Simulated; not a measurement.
# Molecular dynamics of glassy 77ZrO2-23SiO2 (mol %) (90 atoms), part 2 of 2

Aim: follow glassy 77ZrO2-23SiO2 (mol %) (90 atoms) for a short time with forces from DFT, then look at structure and electrons in the last frame.

Kohn-Sham DFT, PBE, PAW (set soft_2), plane waves.

The cell: 23 Zr, 7 Si and 60 O. The quench rate of 50 K/ps is many orders above laboratory rates. The starting topology of bonds comes from the classical model. The Brillouin zone is sampled at Γ only, in a cell whose shortest periodic width is 11 Å.

So far. Step 2 (Dynamics at 300 K): Over the second half of 189 fs the temperature averages 308 K with swings of 19 K r.m.s. The conserved energy stays within 0.044 meV/atom, peak to peak. From first frame to last O has the largest mean square displacement, 0.096 Å² at the end; the farthest move is 0.63 Å. The count of bonds goes from 171 in the first frame to 172 in the last, by one set of cutoffs: 3 pairs passed out of them and 4 came within.

**3. Local order late in the run**

The g(r) is a mean over the second half; what follows it is taken at the last frame.

Density 4.60 g/cm³, 13.05 Å³ an atom.

Mean of 15 frames. Pair distribution functions g(r), in bins of 0.2 Å:

```tsv
r (Å)	total	O-O	O-Zr	O-Si	Zr-Zr	Zr-Si	Si-Si
1.50	0.27	0.00	0.00	2.58	0.00	0.00	0.00
1.70	0.93	0.00	0.00	8.91	0.00	0.00	0.00
1.90	0.56	0.00	1.64	0.07	0.00	0.00	0.00
2.10	2.15	0.00	6.30	0.00	0.00	0.00	0.00
2.30	0.74	0.03	2.13	0.00	0.00	0.00	0.00
2.50	0.74	1.28	0.50	0.00	0.00	0.00	0.00
2.70	1.21	2.65	0.07	0.00	0.00	0.00	0.00
2.90	0.92	1.91	0.03	0.05	0.00	1.06	1.48
3.10	0.94	1.72	0.16	0.50	0.37	0.83	2.62
3.30	0.95	1.13	0.29	0.83	2.95	1.73	0.00
3.50	0.97	0.78	0.56	1.34	2.55	3.22	0.00
3.70	0.90	0.48	0.91	1.39	2.10	2.21	0.18
3.90	0.98	0.71	1.04	1.57	1.81	0.51	0.51
4.10	1.11	0.92	1.31	1.62	1.11	0.29	1.34
4.30	1.08	0.75	1.56	1.42	0.43	0.38	2.22
4.50	1.06	0.77	1.56	0.92	0.46	1.07	2.55
4.70	1.08	0.91	1.51	0.69	0.47	1.26	1.10
4.90	1.03	1.08	1.16	0.63	0.85	0.88	0.78
5.10	0.94	1.11	0.83	0.74	0.62	1.06	0.83
```

Bonds by pair of elements; cutoffs follow the first minimum of g(r), held within bounds set by covalent radii, and pairs that aren't listed don't count as bonded (cutoffs were set anew for this text, so counts can differ from the run's own analysis):

```tsv
pair A-B	cutoff (Å)	bonds	mean length (Å)	spread (Å)	shortest (Å)	B about A	A about B
O-Zr	2.83	144	2.15	0.153	1.84	2.4	6.26
O-Si	2.12	28	1.64	0.055	1.55	0.467	4
```

How many atoms have how many bonded neighbours:

```tsv
element	mean	2	3	4	5	6	7	8
O	2.87	12	44	4	0	0	0	0
Si	4	0	0	7	0	0	0	0
Zr	6.26	0	0	0	3	12	7	1
```

Bond angles, per cent of each kind in bins of 5°:

```tsv
angle (°)	O-Zr-O	Zr-O-Zr	Si-O-Zr	O-Si-O
55–60	0.3	0.0	0.0	0.0
60–65	0.8	0.0	0.0	0.0
65–70	4.7	0.0	0.0	0.0
70–75	9.3	0.0	0.0	0.0
75–80	13.5	0.0	0.0	0.0
80–85	8.6	0.0	0.0	0.0
85–90	9.1	3.3	0.0	0.0
90–95	7.3	5.0	13.3	7.1
95–100	5.7	9.9	2.2	4.8
100–105	5.5	22.3	8.9	11.9
105–110	2.9	17.4	2.2	38.1
110–115	4.2	5.8	2.2	14.3
115–120	1.6	4.1	2.2	14.3
120–125	3.9	6.6	4.4	7.1
125–130	1.6	5.8	15.6	2.4
130–135	1.6	6.6	8.9	0.0
135–140	1.8	5.0	13.3	0.0
140–145	3.4	4.1	11.1	0.0
145–150	3.9	0.8	6.7	0.0
150–155	1.6	2.5	2.2	0.0
155–160	3.1	0.0	0.0	0.0
160–165	2.3	0.0	4.4	0.0
165–170	1.8	0.0	2.2	0.0
170–175	1.3	0.0	0.0	0.0
175–180	0.5	0.8	0.0	0.0
```

Bond angles (no mean is given where the spread exceeds 20°):

```tsv
angle	count	mean (°)	spread (°)
O-Zr-O	385	-	-
Zr-O-Zr	121	113	17
Si-O-Zr	45	-	-
O-Si-O	42	109	8.1
Si-O-Si	2	133	13.3
```

Bond length by coordination (bonds to H left out):

```tsv
element	coordination	atoms	mean bond length (Å)
O	2	12	1.86
O	3	44	2.09
O	4	4	2.21
Zr	5	3	2.06
Zr	6	12	2.13
Zr	7	7	2.20
Zr	8	1	2.26
```

First main peaks of g(r), for some of the pairs, lie near 2.7 Å (O-O), 2.1 Å (O-Zr), 1.6 Å (O-Si) and 3.4 Å (Zr-Zr). With the cutoffs above, 73 % of O atoms have 3, all Si atoms have 4 and 52 % of Zr atoms have 6 bonded neighbours.

**4. Single point at the last frame**

The last frame is solved again with fuller output, to read the electronic structure of a thermally displaced geometry.

The input, input.yaml:

```yaml
crystal:
  lattice:
    - [10.55091, 0.0, 0.0]
    - [0.0, 10.55091, 0.0]
    - [0.0, 0.0, 10.55091]
  atoms:
    - { symbol: Zr, position: [0.12336, 0.67302, 0.20086] }
    - { symbol: Zr, position: [0.95272, 0.19831, 0.31853] }
    - { symbol: Zr, position: [0.25499, 0.5122, 0.49596] }
    - { symbol: Zr, position: [0.42725, 0.66255, 0.28372] }
    [... 80 atom lines left out ...]
    - { symbol: O, position: [0.28459, 0.78485, 0.84479] }
    - { symbol: O, position: [0.92179, 0.36509, 0.91237] }
    - { symbol: O, position: [0.21752, 0.9852, 0.49321] }
    - { symbol: O, position: [0.52972, 0.48502, 0.68373] }
    - { symbol: O, position: [0.37808, 0.93614, 0.67482] }
    - { symbol: O, position: [0.08308, 0.9943, 0.75888] }
kpoints:
  mp_grid: { grid: [1, 1, 1] }
hamiltonian:
  xc: pbe
scf:
  occupations: { method: fixed }
output:
  forces: true
  stress: true
  populations: true
  dos:
    method: { smearing: { sigma: 0.08 } }
    de: 0.1
    projected: { site_lists: { O: [O], Si: [Si], Zr: [Zr] } }
  eigenvalues: true
  write_density: true
  write_potential: true
  volumetric_format: npy
```

Started as:

```sh
$ dft run input.yaml --threads 4 --pin off --max-ram 8192MiB --backend cpu --events-out ev --progress --plain --runs-dir out
```

Numbers of over 12 decimals in the logs are rounded to 6 here.

What it wrote:

```text
[...]
Crystal: 90 atoms, lattice volume = 1174.545 Å³
Basis set: ecut = 420 eV, 22983 PW (Γ), exchange–correlation on 144×144×144 points (8 copies of the dense FFT grid, shifted against one another)
Bands: 422, of which v1, the nominal top of the filled ones, is band 332 counted from 1 (331 counted from 0)
Symmetry: 1 space group operations
[...]
k-points: 1
[...]
SCF iter   1: F=—  HF=-134854.353251 eV  |F-HF|=—  |Δ(HF+E_count)|=         —  Δρ=3.88e-3  dr2=1.35e-1  ethr=1.77e-3  ⟨swp⟩=5.0  Hψ=1423  notcnv=0  defer=86
[...]
SCF iter  10: F=-134854.346066 eV  HF=-134854.346066 eV  |F-HF|=2.17e-8  |Δ(HF+E_count)|=   2.07e-7  Δρ=2.41e-6  dr2=6.32e-8  ethr=1.51e-11  ⟨swp⟩=17.0  Hψ=3409  notcnv=0
SCF 1 converged in 10 iterations: F = -134854.346066 eV  dr2 = 6.32e-8
[...]
SCF converged after 10 iterations
Free energy (F): -134854.346066 eV
[...]
Internal energy: -134854.346066 eV  (E = F + TS)
E sigma→0 (E₀):  -134854.346066 eV
Fermi energy:    7.528828 eV
[...]
--- Forces (eV/Å), atoms counted from 1 ---
  atom   1  Zr     0.39306286     0.36263578    -0.29444268
  atom   2  Zr    -0.15809746    -0.71773464    -1.00884695
  atom   3  Zr    -0.22835302     0.09339968     0.84034014
  atom   4  Zr     0.11886264    -0.06799112     0.41069976
  atom   5  Zr     0.30570261    -0.12137608     0.43430584
  atom   6  Zr     0.21913749     0.47787577    -0.70111231
  atom   7  Zr     0.34422795    -0.28683563     0.51259782
  atom   8  Zr    -1.32320466     1.04339505     2.36633601
  atom   9  Zr     0.80163344    -0.92339557     0.48954037
  atom  10  Zr    -1.33493907    -1.28119418    -0.12044668
  atom  11  Zr     0.09458569    -0.62526049     0.73994685
  atom  12  Zr     0.78588926     0.62007884    -0.81860835
  atom  13  Zr    -0.56682997    -0.01784303     0.03882845
  atom  14  Zr    -0.69438448    -0.90692427    -0.36797224
[...]
atom  89  O      0.52276028     0.49297785    -1.14054743
  atom  90  O      0.03489269     0.08114716     0.14722479
  max |Σ_I F_I| component: 8.76e-5 eV/Å
--- Stress (GPa, compression-positive) ---
        3.708786       1.713995       1.189502
        1.713994       2.197601       1.282165
        1.189502       1.282165       3.262557
  P = ⅓ Tr σ = 3.0563 GPa (30.563 kbar)
--- Band table (eV) ---
[...]
--- Löwdin populations: 90 sites ---
  site symbol       q [e]
     0     Zr     10.5350
     1     Zr     10.4833
     2     Zr     10.4811
[...]
89      O      6.6062
  spilling = 0.006014 (of n_electrons = 664.000000)
```

Wall time 25 s (4 threads of Arm Neoverse V2, shared host); peak memory 1.6 GiB.

The run gave:

- free energy: -134854.3461 eV
- free energy per atom: -1498.3816 eV/atom
- SCF cycles: 10
- pressure: 3.056 GPa
- r.m.s. force component: 0.7234 eV/Å
- longest force: 3.539 eV/Å
- Fermi energy: 7.529 eV
- gap (highest filled to lowest empty level): 3.639 eV
- spilling of the projection: 0.006014

Neighbours are counted within 2.83 Å (O-Zr), 2.12 Å (O-Si), cutoffs set anew for this text.

Length of the force by element and coordination:

```tsv
element	coordination	atoms	mean length of the force (eV/Å)	spread	least	most
O	all	60	0.966	0.595	0.172	3.04
O	2	12	1.04	0.620	0.172	2.64
O	3	44	0.985	0.596	0.219	3.04
O	4	4	0.539	0.215	0.313	0.878
Si	all	7	1.97	0.847	0.720	3.54
Zr	all	23	1.01	0.599	0.254	2.90
Zr	5	3	2.02	0.668	1.29	2.90
Zr	6	12	0.940	0.393	0.254	1.58
Zr	7	7	0.733	0.448	0.433	1.81
Zr	8	1	0.876	0	0.876	0.876
```

Löwdin charges by element and coordination (they lack the spilled electrons, 0.044 e an atom on average):

```tsv
element	coordination	atoms	mean charge (e)	spread	least	most
O	all	60	-0.693	0.0585	-0.782	-0.498
O	2	12	-0.681	0.0828	-0.768	-0.498
O	3	44	-0.695	0.0514	-0.782	-0.594
O	4	4	-0.696	0.0352	-0.755	-0.664
Si	all	7	1.67	0.0126	1.66	1.69
Zr	all	23	1.47	0.0329	1.41	1.54
Zr	5	3	1.47	0.0171	1.45	1.49
Zr	6	12	1.48	0.0383	1.42	1.54
Zr	7	7	1.46	0.0223	1.41	1.49
Zr	8	1	1.51	0	1.51	1.51
```

States in the cell by windows of 1 eV, zero at the Fermi level; the larger projections on atomic orbitals stand beside the total:

```tsv
from (eV)	to (eV)	total	O p	Zr d
-14	-9	0.0	0.0	0.0
-9	-8	2.0	1.3	0.0
-8	-7	2.0	1.3	0.1
-7	-6	10.0	6.5	0.8
-6	-5	16.1	11.5	1.9
-5	-4	41.9	30.1	7.4
-4	-3	75.4	56.9	14.1
-3	-2	70.7	58.1	8.8
-2	-1	84.6	75.0	6.2
-1	0	56.8	52.8	2.5
0	1	0.6	0.5	0.0
1	3	0.0	0.0	0.0
3	4	13.4	1.5	11.2
4	5	56.2	6.4	45.3
```

The curve was stored every 0.10 eV, coarse against its broadening of 0.08 eV, so these counts are rough.

With fixed occupations the program's Fermi level is the highest filled level; weight inside the gap is the broadening of levels at its edges.

Between -26 and -14 eV lie 199 more states.

The stored curve holds about 559 of the 664 electrons; the rest, give or take the few that broadening carries across the Fermi level, lie in deeper levels below its range.

The levels nearest the highest filled one (over half full), pooled over k-points and spins:

```tsv
level less the highest filled one (eV)	occupation
-0.359	2
-0.326	2
-0.282	2
-0.230	2
-0.0883	2
0	2
3.64	0
3.75	0
3.81	0
3.87	0
3.91	0
3.98	0
```

Electrostatic potential energy in the bc plane at fractional x = 0.082, with atoms of Zr and Si and O within 0.2 Å of it. With pseudopotentials it is smooth inside the atoms' cores, unlike the true potential.

Values in eV, 13 rows by 16 columns, each cell a mean:
```
  9   2 -22   0  10   1  -8   2  11  13  12   9   8  10  11   9
 10   6   4   9  12  12  11  12  13  14  13  10  10  12  13  13
-16   4   4   7  -5   5  12  13  14  14  14  -5  -5  12  12 -11
-16  10  11   3 -33 -11  11  13  14  14  13   6   4   7   7 -13
 13  14  14  13   7   8  10  12  12  13  12  10   9   5   6  11
 13  14  14  14  12  10  10  10   0  11  11  10 -12 -23   5   9
  6  13  14  14  12  11  13  12  12  13  13  13  -5 -19 -17 -18
 -1  11  12  11  11  13  14  13  13  14  14  13  12   3 -35 -40
  8  11   8   8  10  13  14  14  14  12  10   9  11  -2 -20  -3
  9   6  -6   7  10  12  13  14  12   3 -20 -17   4  -8 -23   6
-17   2   6  11  11   9   9  11  10  -3 -38 -34   0  10   5 -14
-44 -10  10  12   8 -10 -25  -7   8   7  -1   0  -6 -13  -6 -42
-17  -4 -22   0   5 -27 -45 -23   6   1  10  10 -13 -27   1 -14
```
Columns run along b (10.6 Å; values clipped at the 3rd and 97th percentile), rows up along c (10.6 Å). Atoms in or near the plane, at fractional coordinates: Zr at (0.00, 0.11), Si at (0.93, 0.43), O at (0.28, 0.73), O at (0.15, 0.99), O at (0.82, 0.06), O at (0.88, 0.29), O at (0.81, 0.54), O at (0.99, 0.76).

Valence density in the bc plane at fractional x = 0.082, with atoms of Zr and Si and O within 0.2 Å of it. It is the smooth field of the valence electrons, not physical close to the nuclei.

Ten even steps from '_' (0.0 e/Å³) to '@' (6.6 e/Å³), each cell a mean:
```
____..--%%##::________......________________________________
______..::::________________________________________________
____________________________________________________________
____________________________________________..______________
==::____________....______________________::--::________..==
@@==..______..--##**::____________________::==::________--%%
++::________..==@@##::______________________..__________::++
______________..--::..______________________________________
____________________________________________________________
____________________________......____________..::::________
______________________________....__________..++@@##::______
____________________________________________..==%%**::______
______________________________________________..::::..______
____________________________________________________________
____________________________________________________________
__________________________________________________..--::..__
________..______________________________________..==%%**::__
______..::..________________________....::..____..--##++..__
______..::..________________________..==++==..____......____
::..________________________________..==++==..__________..::
++==..________________________________..::..____..____..--++
++==..______________..----::__________________--++==....--++
==::....::..______..--++++==..__......______..++@@%%::..::--
____..==%%##::______--++++--..__......________::++==..______
```
Columns run along b (10.6 Å), rows up along c (10.6 Å). Atoms in or near the plane, at fractional coordinates: Zr at (0.00, 0.11), Si at (0.93, 0.43), O at (0.28, 0.73), O at (0.15, 0.99), O at (0.82, 0.06), O at (0.88, 0.29), O at (0.81, 0.54), O at (0.99, 0.76).

Mean Löwdin charges: O -0.69, Si +1.67, Zr +1.47 e (they miss 0.60 % of the electrons, so they add up to more than the cell's charge). The largest share in the top eV of filled states is O p (94 % of the projected weight), and in the lowest eV of empty states Zr d (83 % of the projected weight).

The surroundings of O33, which has 2 bonded neighbours where the commonest count for O is 3, nearest first, numbered as they follow in the input and with coordinates relative to it.

```tsv
atom	x	y	z	distance (Å)	bonds	Löwdin charge (e)	Fx	Fy	Fz (eV/Å)
O33	0.00	0.00	0.00	0.00	2	-0.50	0.60	-0.14	-1.15
Zr8	-0.64	0.57	1.63	1.84	5	1.49	-1.32	1.04	2.37
Zr2	-0.57	-1.06	-1.47	1.90	6	1.52	-0.16	-0.72	-1.01
O49	0.15	2.33	1.26	2.66	3	-0.68	0.43	0.22	0.63
O59	2.73	0.26	-0.14	2.75	2	-0.73	2.46	-0.94	0.02
O32	-0.43	-2.78	-0.16	2.82	3	-0.77	0.70	-1.02	-0.09
O74	-2.56	-1.20	-0.64	2.90	3	-0.75	-0.30	0.64	0.05
O52	0.84	-0.18	2.90	3.03	3	-0.72	-1.18	-0.43	-0.25
O40	-0.82	0.33	-3.00	3.13	3	-0.68	-0.26	-0.43	0.15
O67	1.38	-1.67	-2.26	3.13	3	-0.75	-2.91	0.35	0.78
O36	-1.56	-1.43	2.34	3.15	3	-0.70	0.44	0.64	-0.10
```

The column of bonds counts only the pairs O-Zr within 2.83 Å, O-Si within 2.12 Å; other neighbours, such as metal atoms beside each other in a compound, aren't counted, and periodic images can show an atom twice.

**5. What came out**

| Property | Result |
| --- | --- |
| mean temperature, second half | 307.6 K |
| temperature swing, second half | 18.63 K |
| slope of the conserved energy against time, by least squares | -0.0058 meV/atom/ps |
| free energy per atom | -1498.3816 eV/atom |
| pressure | 3.056 GPa |
| r.m.s. force component | 0.7234 eV/Å |
| gap (highest filled to lowest empty level) | 3.639 eV |
| wall time of the 2 DFT runs | 26 min |

**Reading.** Over the second half of 189 fs the temperature averages 308 K with swings of 19 K r.m.s. The conserved energy stays within 0.044 meV/atom, peak to peak. The count of bonds goes from 171 in the first frame to 172 in the last, by one set of cutoffs: 3 pairs passed out of them and 4 came within. The run spans 0.19 ps, too short for its means to be equilibrium values. With the cutoffs above, 73 % of O atoms have 3, all Si atoms have 4 and 52 % of Zr atoms have 6 bonded neighbours. The highest filled and lowest empty levels differ by 3.64 eV (at Γ alone); a semilocal functional tends to put such gaps too low. In a disordered cell it changes from sample to sample, and tail or defect levels can set it.

What to keep in mind: The network of bonds at the start is that of the classical potential that made the cell; in DFT 3 of its 171 bonded pairs passed out of the cutoffs and 4 came within them. The pressure of 3.1 GPa is that of one thermal frame at a volume set beforehand, without the kinetic term.

[Logs are printed without paths, hosts, clocks, repeated set-up lines and the standing remarks that a program may print on its own settings, such as how far it seeks lower states.]

[Hosts, paths, dates, database ids (printed as entryN), source tags and the programs' standing remarks are cut or masked in the printed files.]
